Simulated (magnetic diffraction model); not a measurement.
**Which magnetic order? FeTeP**

Space group P2_1/c (no. 14), a = 5.8270 Å, b = 5.7670 Å, c = 5.8840 Å, β = 111.29°.

| site | atom | x | y | z |
| --- | --- | --- | --- | --- |
| 4e | Te | 0.6668 | 0.6338 | 0.8349 |
| 4e | Fe | 0.7231 | 0.4986 | 0.2138 |
| 4e | P | 0.1399 | 0.6296 | 0.3493 |

The compound is invented for this exercise: a known structure type with other elements, its cell scaled to their sizes and not relaxed.

Only Fe is taken to order (form factors of Fe2+); orders and moment sizes are assumed, and not adapted to the symmetry. Radiation: neutrons of λ = 1.594 Å, 8° to 45°; isotropic B of 0.49 Å² (Te), 0.51 Å² (Fe) and 0.73 Å² (P). Simulated constant-wavelength pattern: nuclear and magnetic terms add, the magnetic one as |2.695 fm × Σ f S⊥ exp(2πi Q·r) exp(−B s²)|², summed over all Q at one angle with the factor 1/(sin²θ cos θ). For collinear order S is the moment m, which repeats by lattice and centring translations R with the sign exp(−2πi k·R). Free-ion form factors, Sears's scattering lengths of 1992, no absorption; a label names one of the reflections at its angle. The strongest nuclear line in the range is 100, and lines under 0.2 are left out.

Above the ordering temperature:

```csv
2θ (°),index,I
16.88,(1 0 0),3.5
23.14,(0 1 1),10.5
23.26,(1 1 0),1.6
24.85,(1 1 -1),96.3
31.81,(1 0 -2),1.8
32.09,(0 2 0),48.1
32.28,(1 1 1),2.4
33.80,(0 0 2),100.0
34.15,(2 0 0),96.1
35.74,(1 1 -2),1.5
36.40,(0 2 1),1.1
36.48,(1 2 0),2.2
37.55,(1 2 -1),96.8
37.56,(0 1 2),52.8
37.87,(2 1 0),52.2
38.51,(2 0 -2),1.8
41.90,(2 1 -2),24.3
43.46,(1 0 2),10.1
```

Below it (cell unchanged):

```tsv
2θ (°)	I
16.88	3.5
18.52	2.6
18.68	8.6
20.60	2.9
23.14	10.5
23.26	1.6
23.93	2.4
24.85	96.3
29.06	2.0
29.33	1.9
29.43	2.7
30.72	1.7
31.81	1.8
32.09	48.1
32.28	2.4
33.09	1.5
33.80	100.0
34.15	96.1
34.78	0.3
35.11	1.6
35.74	1.5
36.40	1.1
36.48	2.2
37.09	1.1
37.55	96.8
37.56	52.8
37.87	52.2
38.51	1.8
39.38	0.4
40.19	0.4
40.41	0.8
40.42	0.5
41.84	0.4
41.90	24.3
42.13	0.9
43.46	10.1
```
(The table stops after 36 lines; 4 more lie at higher angle.)

**Question.** Find the propagation vector, then choose among these models:
A. collinear moments along [001], 1.24 μB on Fe; signs + at (0.7231, 0.4986, 0.2138), + at (0.2769, 0.5014, 0.7862), + at (0.2769, 0.9986, 0.2862), + at (0.7231, 0.0014, 0.7138)
B. collinear moments along [001], 1.24 μB on Fe; signs + at (0.7231, 0.4986, 0.2138), − at (0.2769, 0.5014, 0.7862), + at (0.2769, 0.9986, 0.2862), − at (0.7231, 0.0014, 0.7138)
C. collinear moments along [100], 1.24 μB on Fe; signs + at (0.7231, 0.4986, 0.2138), − at (0.2769, 0.5014, 0.7862), + at (0.2769, 0.9986, 0.2862), − at (0.7231, 0.0014, 0.7138)
D. collinear moments along [100], 1.24 μB on Fe; signs + at (0.7231, 0.4986, 0.2138), + at (0.2769, 0.5014, 0.7862), + at (0.2769, 0.9986, 0.2862), + at (0.7231, 0.0014, 0.7138)

The new lines index as (0 1/2 1) at 18.52°, (1 1/2 0) at 18.68°, (1 1/2 -1) at 20.60° and (0 3/2 0) at 23.93°, that is as H ± k with k = (0 1/2 0). Half indices mean that the moments reverse under translations with k·R a half-integer, and the magnetic cell has twice the primitive volume. Below the range, at 7.92°, lies the magnetic line (0 1/2 0) with 28.

Magnetic intensity, observed (below minus above) and for each model:

| 2θ (°) | index | observed | A | B | C | D |
| --- | --- | --- | --- | --- | --- | --- |
| 18.52 | (0 1/2 1) | 2.6 | 2.6 | 2.6 | 8.9 | 8.8 |
| 18.68 | (1 1/2 0) | 8.6 | 8.8 | 8.6 | 2.5 | 2.5 |
| 29.33 | (0 3/2 1) | 1.9 | 2.0 | 1.9 | 2.6 | 2.8 |
| 29.43 | (1 3/2 0) | 2.7 | 2.6 | 2.7 | 1.9 | 1.8 |
| 32.83 | (1 1/2 -2) | <0.2 | <0.2 | <0.2 | 1.5 | 1.5 |
| 33.09 | (2 1/2 -1) | 1.5 | 1.4 | 1.5 | <0.2 | <0.2 |
| 34.78 | (0 1/2 2) | 0.3 | 0.3 | 0.3 | 1.6 | 1.6 |
| 35.11 | (2 1/2 0) | 1.6 | 1.6 | 1.6 | 0.3 | 0.3 |

Model B matches.

The structure used: k = (0 1/2 0), collinear moments along [001], 1.24 μB on Fe; signs + at (0.7231, 0.4986, 0.2138), − at (0.2769, 0.5014, 0.7862), + at (0.2769, 0.9986, 0.2862), − at (0.7231, 0.0014, 0.7138).

[Logs are printed without paths, hosts, clocks, repeated set-up lines and the standing remarks that a program may print on its own settings, such as how far it seeks lower states.]
